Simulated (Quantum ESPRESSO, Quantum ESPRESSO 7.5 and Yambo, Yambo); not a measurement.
## BiTeBr (1T monolayer (Janus)): G0W0 with Yambo, start to end

How does a plane-wave GW calculation on BiTeBr (1T monolayer (Janus)) run from the first input to the gap?

Program: Quantum ESPRESSO 7.5 and Yambo 5.3.0. Level of theory: PBE and many-body steps on it, plane waves. Results are calculated unless marked as measured.

## Step 1: The structure

The cell holds 3 atoms: 1 Bi, 1 Te and 1 Br. Its edges and angles: a = 4.349 Å, b = 4.349 Å, c = 16.000 Å, α = 90.0°, β = 90.0°, γ = 120.0°. Vacuum lies along c.

The structure was relaxed with PBE. The runs that relaxed it are not among those shown.

## Step 2: Ground state

This step: Quantum ESPRESSO 7.5; DFT, PBE with spin-orbit coupling, plane waves, norm-conserving pseudopotentials.

The ground-state density comes first.

pw.in

```
&control
  calculation = 'scf'
  prefix = 'x'
  outdir = 'o'
  pseudo_dir = 'pseudo'
/
&system
  ibrav = 0
  nat = 3
  ntyp = 3
  ecutwfc = 88.0
  nbnd = 74
  force_symmorphic = .true.
  noncolin = .true.
  lspinorb = .true.
/
&electrons
  conv_thr = 1e-10
  electron_maxstep = 80
  mixing_beta = 0.5
/
ATOMIC_SPECIES
  Bi 208.98 Bi.upf
  Te 127.6 Te.upf
  Br 79.904 Br.upf
CELL_PARAMETERS angstrom
  4.3492585211 0.0000000002 0.0000000000
  -2.1746292607 3.7665683668 0.0000000000
  0.0000000000 0.0000000000 16.0000000000
ATOMIC_POSITIONS crystal
  Bi 0.0000000000 0.0000000000 0.5014237294
  Te 0.3333333333 0.6666666667 0.6107572703
  Br 0.6666666667 0.3333333333 0.3878190003
K_POINTS automatic
  9 9 1 0 0 0
```

Launch:

```console
> OMP_NUM_THREADS=1 mpirun -n 16 pw.x -nk 8 -in pw.in > pw.out
```

The log of the run:

```text
Program PWSCF v.7.5 starts

     This program is part of the open-source Quantum ESPRESSO suite
     for quantum simulation of materials; please cite
         "P. Giannozzi et al., J. Phys.:Condens. Matter 21 395502 (2009);
         "P. Giannozzi et al., J. Phys.:Condens. Matter 29 465901 (2017);
         "P. Giannozzi et al., J. Chem. Phys. 152 154105 (2020);
     in publications or presentations arising from this work. More details at
     Message from routine setup:
     using ibrav=0 with symmetry is DISCOURAGED, use correct ibrav instead

     bravais-lattice index     =            0
     lattice parameter (alat)  =       8.2189  a.u.
     unit-cell volume          =    1768.7956 (a.u.)^3
     number of atoms/cell      =            3
     number of atomic types    =            3
     number of electrons       =        64.00
     number of Kohn-Sham states=           74
     kinetic-energy cutoff     =      88.0000  Ry
     charge density cutoff     =     352.0000  Ry
     scf convergence threshold =      1.0E-10
     mixing beta               =       0.5000
     number of iterations used =            8  plain     mixing
     Exchange-correlation= PBE
                           (   1   4   3   4   0   0   0)
     Non magnetic calculation with spin-orbit

     celldm(1)=   8.218907  celldm(2)=   0.000000  celldm(3)=   0.000000
     celldm(4)=   0.000000  celldm(5)=   0.000000  celldm(6)=   0.000000

     crystal axes: (cart. coord. in units of alat)
               a(1) = (   1.000000   0.000000   0.000000 )
               a(2) = (  -0.500000   0.866025   0.000000 )
               a(3) = (   0.000000   0.000000   3.678788 )

     reciprocal axes: (cart. coord. in units 2 pi/alat)
               b(1) = (  1.000000  0.577350 -0.000000 )
               b(2) = ( -0.000000  1.154701  0.000000 )
               b(3) = (  0.000000 -0.000000  0.271829 )
     Pseudo is Norm-conserving + core correction, Zval = 23.0
     Generated using ONCVPSP code by D. R. Hamann
     Using radial grid of 1562 points, 10 beta functions with:
     Pseudo is Norm-conserving + core correction, Zval = 24.0
     Generated using ONCVPSP code by D. R. Hamann
     Using radial grid of 1324 points, 10 beta functions with:
     Pseudo is Norm-conserving + core correction, Zval = 17.0
     Generated using ONCVPSP code by D. R. Hamann
     Using radial grid of 1110 points, 10 beta functions with:
     Bi               23.00   208.98000     Bi( 1.00)
     Te               24.00   127.60000     Te( 1.00)
     Br               17.00    79.90400     Br( 1.00)

      6 Sym. Ops. (no inversion) found

   Cartesian axes

     site n.     atom                  positions (alat units)
         1        Bi     tau(   1) = (   0.0000000   0.0000000   1.8446316  )
         2        Te     tau(   2) = (  -0.0000000   0.5773503   2.2468465  )
         3        Br     tau(   3) = (   0.5000000   0.2886751   1.4267039  )

     number of k points=    12
                       cart. coord. in units 2pi/alat
        k(    1) = (   0.0000000   0.0000000   0.0000000), wk =   0.0123457
        k(    2) = (  -0.0000000   0.1283001   0.0000000), wk =   0.0740741
        k(    3) = (  -0.0000000   0.2566001   0.0000000), wk =   0.0740741
        k(    4) = (  -0.0000000   0.3849002   0.0000000), wk =   0.0740741
        k(    5) = (  -0.0000000   0.5132002   0.0000000), wk =   0.0740741
        k(    6) = (   0.1111111   0.1924501   0.0000000), wk =   0.0740741
        k(    7) = (   0.1111111   0.3207501   0.0000000), wk =   0.1481481
        k(    8) = (   0.1111111   0.4490502   0.0000000), wk =   0.1481481
        k(    9) = (   0.1111111   0.5773503   0.0000000), wk =   0.0740741
        k(   10) = (   0.2222222   0.3849002   0.0000000), wk =   0.0740741
        k(   11) = (   0.2222222   0.5132002   0.0000000), wk =   0.1481481
        k(   12) = (   0.3333333   0.5773503   0.0000000), wk =   0.0246914

     Dense  grid:   197395 G-vectors     FFT dimensions: (  50,  50, 192)

     Initial potential from superposition of free atoms

     starting charge      63.9987, renormalised to      64.0000
     Starting wfcs are   70 randomized atomic wfcs +    4 random wfcs

     per-process dynamical memory:   201.9 Mb

     Self-consistent Calculation

     iteration #  1     ecut=    88.00 Ry     beta= 0.50

     Threshold (ethr) on eigenvalues was too large:
     Diagonalizing with lowered threshold

     total energy              =   -1298.00840408 Ry
     estimated scf accuracy    <       0.08895726 Ry

     iteration #  2     ecut=    88.00 Ry     beta= 0.50

     total energy              =   -1298.01574066 Ry
     estimated scf accuracy    <       0.09558569 Ry

     iteration #  3     ecut=    88.00 Ry     beta= 0.50

     total energy              =   -1298.03166181 Ry
     estimated scf accuracy    <       0.06497069 Ry

     iteration #  4     ecut=    88.00 Ry     beta= 0.50

     total energy              =   -1298.03895172 Ry
     estimated scf accuracy    <       0.00261389 Ry

     iteration #  5     ecut=    88.00 Ry     beta= 0.50

     total energy              =   -1298.03929839 Ry
     estimated scf accuracy    <       0.00014653 Ry

     iteration #  6     ecut=    88.00 Ry     beta= 0.50

     total energy              =   -1298.03930677 Ry
     estimated scf accuracy    <       0.00001613 Ry

     iteration #  7     ecut=    88.00 Ry     beta= 0.50

     total energy              =   -1298.03930967 Ry
     estimated scf accuracy    <       0.00000073 Ry

     iteration #  8     ecut=    88.00 Ry     beta= 0.50

     total energy              =   -1298.03930980 Ry
     estimated scf accuracy    <       0.00000002 Ry

     iteration #  9     ecut=    88.00 Ry     beta= 0.50

     total energy              =   -1298.03930980 Ry
     estimated scf accuracy    <          4.1E-09 Ry

     iteration # 10     ecut=    88.00 Ry     beta= 0.50

     total energy              =   -1298.03930980 Ry
     estimated scf accuracy    <          2.3E-10 Ry

     iteration # 11     ecut=    88.00 Ry     beta= 0.50

     End of self-consistent calculation

          k = 0.0000 0.0000 0.0000 ( 24667 PWs)   bands (ev):

  -158.8786-158.8786-152.8298-152.8298-115.6922-115.6922-109.4179-109.4179
  -105.9897-105.9897-105.9757-105.9757 -84.7853 -84.7853 -84.7837 -84.7837
   -60.9434 -60.9434 -60.9343 -60.9343 -59.8592 -59.8592 -59.8555 -59.8555
   -59.8476 -59.8476 -37.1498 -37.1498 -37.1327 -37.1327 -35.6890 -35.6890
   -35.6747 -35.6747 -35.6663 -35.6663 -24.4128 -24.4128 -24.4056 -24.4056
   -21.4313 -21.4313 -21.4193 -21.4193 -21.4179 -21.4179 -14.5530 -14.5530
   -12.0619 -12.0619  -8.5059  -8.5059  -2.6955  -2.6955  -1.9612  -1.9612
    -1.8593  -1.8593  -1.6301  -1.6301  -0.7366  -0.7366  -0.5470  -0.5470
     0.3160   0.3160   1.8744   1.8744   2.5679   2.5679   4.7352   4.7352
     5.3319   5.3319

          k =-0.0000 0.1283 0.0000 ( 24679 PWs)   bands (ev):

  -158.8786-158.8786-152.8298-152.8298-115.6922-115.6922-109.4179-109.4179
  -105.9897-105.9897-105.9757-105.9757 -84.7853 -84.7853 -84.7837 -84.7837
   -60.9434 -60.9434 -60.9343 -60.9343 -59.8592 -59.8592 -59.8555 -59.8555
   -59.8476 -59.8476 -37.1498 -37.1498 -37.1328 -37.1328 -35.6890 -35.6890
   -35.6749 -35.6749 -35.6663 -35.6663 -24.4124 -24.4124 -24.4058 -24.4056
[...]
5.4238   5.4490

          k =-0.0000 0.2566 0.0000 ( 24633 PWs)   bands (ev):

  -158.8786-158.8786-152.8298-152.8298-115.6922-115.6922-109.4179-109.4179
  -105.9897-105.9897-105.9757-105.9757 -84.7853 -84.7853 -84.7837 -84.7837
[...]
-35.6749 -35.6749 -35.6662 -35.6662 -24.4117 -24.4117 -24.4060 -24.4057
   -21.4307 -21.4298 -21.4214 -21.4212 -21.4161 -21.4161 -14.4213 -14.4168
   -11.7545 -11.7444  -8.8456  -8.8309  -3.4898  -3.3341  -2.8532  -2.8386
    -2.2824  -2.2700  -1.8948  -1.6231  -1.2868  -1.1619  -0.7134  -0.6927
     0.9925   1.2737   2.3897   2.6904   3.0929   3.0938   5.1801   5.1860
     5.6374   5.6389

          k =-0.0000 0.3849 0.0000 ( 24679 PWs)   bands (ev):

     [... further k-points ...]

     highest occupied, lowest unoccupied level (ev):    -0.5197    0.3160

!    total energy              =   -1298.03930980 Ry
     estimated scf accuracy    <          9.5E-11 Ry

     The total energy is the sum of the following terms:
     one-electron contribution =   -2942.57046677 Ry
     hartree contribution      =    1428.47898230 Ry
     xc contribution           =    -189.65626947 Ry
     ewald contribution        =     405.70844414 Ry

     convergence has been achieved in  11 iterations

     XML data file, charge density, pseudopotentials, collected wavefunctions

=------------------------------------------------------------------------------=
   JOB DONE.
=------------------------------------------------------------------------------=
```

Wall time 1.8 min (16 MPI ranks of Arm Neoverse V1, shared host); peak memory 5.6 GiB; 29 min of CPU time.

Numbers from this step:

* total energy: -17660.7245 eV
* gap: 0.8357 eV
* k of the valence top: 0, 0.1111, 0
* k of the conduction bottom: 0, 0, 0
* least direct gap: 0.8629 eV

The gap is indirect, with the least direct gap 0.03 eV higher.

## Step 3: Bands along the symmetry lines

The cheap functional maps the bands first; the places of the edges decide which points the dearer methods must see.

pw.in

```
&control
  calculation = 'bands'
  prefix = 'x'
  outdir = 'o'
  pseudo_dir = 'pseudo'
/
&system
  ibrav = 0
  nat = 3
  ntyp = 3
  ecutwfc = 88.0
  nbnd = 76
  force_symmorphic = .true.
  noncolin = .true.
  lspinorb = .true.
/
&electrons
  conv_thr = 1e-9
  electron_maxstep = 80
  diago_full_acc = .true.
  diago_thr_init = 5e-6
/
ATOMIC_SPECIES
  Bi 208.98 Bi.upf
  Te 127.6 Te.upf
  Br 79.904 Br.upf
CELL_PARAMETERS angstrom
  4.3492585211 0.0000000002 0.0000000000
  -2.1746292607 3.7665683668 0.0000000000
  0.0000000000 0.0000000000 16.0000000000
ATOMIC_POSITIONS crystal
  Bi 0.0000000000 0.0000000000 0.5014237294
  Te 0.3333333333 0.6666666667 0.6107572703
  Br 0.6666666667 0.3333333333 0.3878190003
K_POINTS crystal
  25
  0.00000000 0.00000000 0.00000000 1
  0.06250000 0.00000000 0.00000000 1
  0.12500000 0.00000000 0.00000000 1
  0.18750000 0.00000000 0.00000000 1
  0.25000000 0.00000000 0.00000000 1
  0.31250000 0.00000000 0.00000000 1
  0.37500000 0.00000000 0.00000000 1
  0.43750000 0.00000000 0.00000000 1
  0.50000000 0.00000000 0.00000000 1
  0.47916667 0.04166667 0.00000000 1
  0.45833333 0.08333333 0.00000000 1
  0.43750000 0.12500000 0.00000000 1
  0.41666666 0.16666666 0.00000000 1
  0.39583333 0.20833333 0.00000000 1
  0.37500000 0.25000000 0.00000000 1
  0.35416666 0.29166666 0.00000000 1
  0.33333333 0.33333333 0.00000000 1
  0.29166666 0.29166666 0.00000000 1
  0.25000000 0.25000000 0.00000000 1
  0.20833333 0.20833333 0.00000000 1
  0.16666666 0.16666666 0.00000000 1
  0.12500000 0.12500000 0.00000000 1
  0.08333333 0.08333333 0.00000000 1
  0.04166667 0.04166667 0.00000000 1
  0.00000000 0.00000000 0.00000000 1
```

Launch:

```console
> OMP_NUM_THREADS=1 mpirun -n 16 pw.x -nk 16 -in pw.in > pw.out
```

The log of the run:

```text
[banner, memory and clock lines left out]
Program PWSCF v.7.5 starts

     Atomic positions and unit cell read from directory:
     o/x.save/

     Message from routine setup:
     using ibrav=0 with symmetry is DISCOURAGED, use correct ibrav instead

     G-vector sticks info

     bravais-lattice index     =            0
     lattice parameter (alat)  =       8.2189  a.u.
     unit-cell volume          =    1768.7956 (a.u.)^3
     number of atoms/cell      =            3
     number of atomic types    =            3
     number of electrons       =        64.00
     number of Kohn-Sham states=           76
     kinetic-energy cutoff     =      88.0000  Ry
     charge density cutoff     =     352.0000  Ry
     Exchange-correlation= PBE
                           (   1   4   3   4   0   0   0)
     Non magnetic calculation with spin-orbit

     celldm(1)=   8.218907  celldm(2)=   0.000000  celldm(3)=   0.000000
     celldm(4)=   0.000000  celldm(5)=   0.000000  celldm(6)=   0.000000

     crystal axes: (cart. coord. in units of alat)
               a(1) = (   1.000000   0.000000   0.000000 )
               a(2) = (  -0.500000   0.866025   0.000000 )
               a(3) = (   0.000000   0.000000   3.678788 )

     reciprocal axes: (cart. coord. in units 2 pi/alat)
               b(1) = (  1.000000  0.577350 -0.000000 )
               b(2) = ( -0.000000  1.154701  0.000000 )
               b(3) = (  0.000000 -0.000000  0.271829 )
     Pseudo is Norm-conserving + core correction, Zval = 23.0
     Generated using ONCVPSP code by D. R. Hamann
     Using radial grid of 1562 points, 10 beta functions with:
     Pseudo is Norm-conserving + core correction, Zval = 24.0
     Generated using ONCVPSP code by D. R. Hamann
     Using radial grid of 1324 points, 10 beta functions with:
     Pseudo is Norm-conserving + core correction, Zval = 17.0
     Generated using ONCVPSP code by D. R. Hamann
     Using radial grid of 1110 points, 10 beta functions with:
     Bi               23.00   208.98000     Bi( 1.00)
     Te               24.00   127.60000     Te( 1.00)
     Br               17.00    79.90400     Br( 1.00)

      6 Sym. Ops. (no inversion) found

   Cartesian axes

     site n.     atom                  positions (alat units)
         1        Bi     tau(   1) = (   0.0000000   0.0000000   1.8446316  )
         2        Te     tau(   2) = (  -0.0000000   0.5773503   2.2468465  )
         3        Br     tau(   3) = (   0.5000000   0.2886751   1.4267039  )

     number of k points=    25
                       cart. coord. in units 2pi/alat
        k(    1) = (   0.0000000   0.0000000   0.0000000), wk =   0.0400000
        k(    2) = (   0.0625000   0.0360844   0.0000000), wk =   0.0400000
        k(    3) = (   0.1250000   0.0721688   0.0000000), wk =   0.0400000
[...]
[... 13 further rows ...]
        k(   24) = (   0.0416667   0.0721688   0.0000000), wk =   0.0400000
        k(   25) = (   0.0000000   0.0000000   0.0000000), wk =   0.0400000

     Dense  grid:   197395 G-vectors     FFT dimensions: (  50,  50, 192)

     The potential is recalculated from file :
     o/x.save/charge-density

     Starting wfcs are   70 randomized atomic wfcs +    6 random wfcs

     Band Structure Calculation

     End of band structure calculation

          k = 0.0000 0.0000 0.0000 ( 24667 PWs)   bands (ev):

  -158.8787-158.8787-152.8299-152.8299-115.6923-115.6923-109.4180-109.4180
  -105.9898-105.9898-105.9758-105.9758 -84.7854 -84.7854 -84.7838 -84.7838
   -60.9433 -60.9433 -60.9342 -60.9342 -59.8591 -59.8591 -59.8554 -59.8554
   -59.8475 -59.8475 -37.1499 -37.1499 -37.1328 -37.1328 -35.6891 -35.6891
   -35.6748 -35.6748 -35.6664 -35.6664 -24.4128 -24.4128 -24.4057 -24.4057
[...]
5.3319   5.3319   6.1765   6.1765

          k = 0.0625 0.0361 0.0000 ( 24691 PWs)   bands (ev):

  -158.8787-158.8787-152.8299-152.8299-115.6923-115.6923-109.4180-109.4180
  -105.9898-105.9898-105.9758-105.9758 -84.7854 -84.7854 -84.7838 -84.7838
[...]
5.3600   5.3780   6.2759   6.2918

          k = 0.1250 0.0722 0.0000 ( 24659 PWs)   bands (ev):

  -158.8787-158.8787-152.8299-152.8299-115.6923-115.6923-109.4180-109.4180
  -105.9898-105.9898-105.9758-105.9758 -84.7854 -84.7854 -84.7838 -84.7838
[...]
5.4466   5.4723   6.2778   6.2858

[...]
k = 0.0417 0.0722 0.0000 ( 24697 PWs)   bands (ev):

  -158.8787-158.8787-152.8299-152.8299-115.6923-115.6923-109.4180-109.4180
  -105.9898-105.9898-105.9758-105.9758 -84.7854 -84.7854 -84.7838 -84.7838
[...]
5.3705   5.3907   6.3099   6.3244

          k = 0.0000 0.0000 0.0000 ( 24667 PWs)   bands (ev):

  -158.8787-158.8787-152.8299-152.8299-115.6923-115.6923-109.4180-109.4180
  -105.9898-105.9898-105.9758-105.9758 -84.7854 -84.7854 -84.7838 -84.7838
[...]
-1.8592  -1.8592  -1.6301  -1.6301  -0.7367  -0.7367  -0.5470  -0.5470
     0.3159   0.3159   1.8744   1.8744   2.5678   2.5678   4.7352   4.7352
     5.3319   5.3319   6.1765   6.1765

     XML data file, pseudopotentials, collected wavefunctions
```

Run time: 56 s. Hardware: 16 MPI ranks; peak memory 7.6 GiB; 15 min of CPU time.

Numbers from this step:

```yaml
gap: 0.8109 eV
k_of_the_valence_top: 0.0833, 0.0833, 0
k_of_the_conduction_bottom: 0, 0, 0
least_direct_gap: 0.8630 eV
```

The gap is 0.811 eV, −0.025 eV from the run before at this level.

The electronic bands at the labelled points (eV, zero at the top of the highest filled band):

| point | band 61 | band 62 | band 63 | band 64 | band 65 | band 66 | band 67 | band 68 |
| --- | --- | --- | --- | --- | --- | --- | --- | --- |
| Γ | -0.24 | -0.24 | -0.05 | -0.05 | 0.81 | 0.81 | 2.37 | 2.37 |
| halfway | -0.83 | -0.71 | -0.29 | -0.28 | 1.55 | 1.86 | 2.95 | 3.26 |
| M | -0.98 | -0.98 | -0.67 | -0.67 | 2.00 | 2.00 | 3.38 | 3.38 |
| halfway | -1.16 | -0.98 | -0.67 | -0.51 | 2.19 | 2.50 | 3.39 | 3.57 |
| K | -1.10 | -1.04 | -0.59 | -0.51 | 2.22 | 2.80 | 3.22 | 4.05 |
| halfway | -0.99 | -0.93 | -0.30 | -0.20 | 1.86 | 2.09 | 3.20 | 3.23 |
| Γ | -0.24 | -0.24 | -0.05 | -0.05 | 0.81 | 0.81 | 2.37 | 2.37 |

(Part 1 of 3 ends here.)

[Paths, hosts, dates, memory and timing lines, banners, echoed tables and standing remarks are left out of the program output.]

[Logs are printed without paths, hosts, clocks, repeated set-up lines and the standing remarks that a program may print on its own settings, such as how far it seeks lower states.]

[Runs of the session that timed out or met a known fault of the program may be left out.]

[Hosts, paths, dates, database ids (printed as entryN), source tags and the programs' standing remarks are cut or masked in the printed files.]
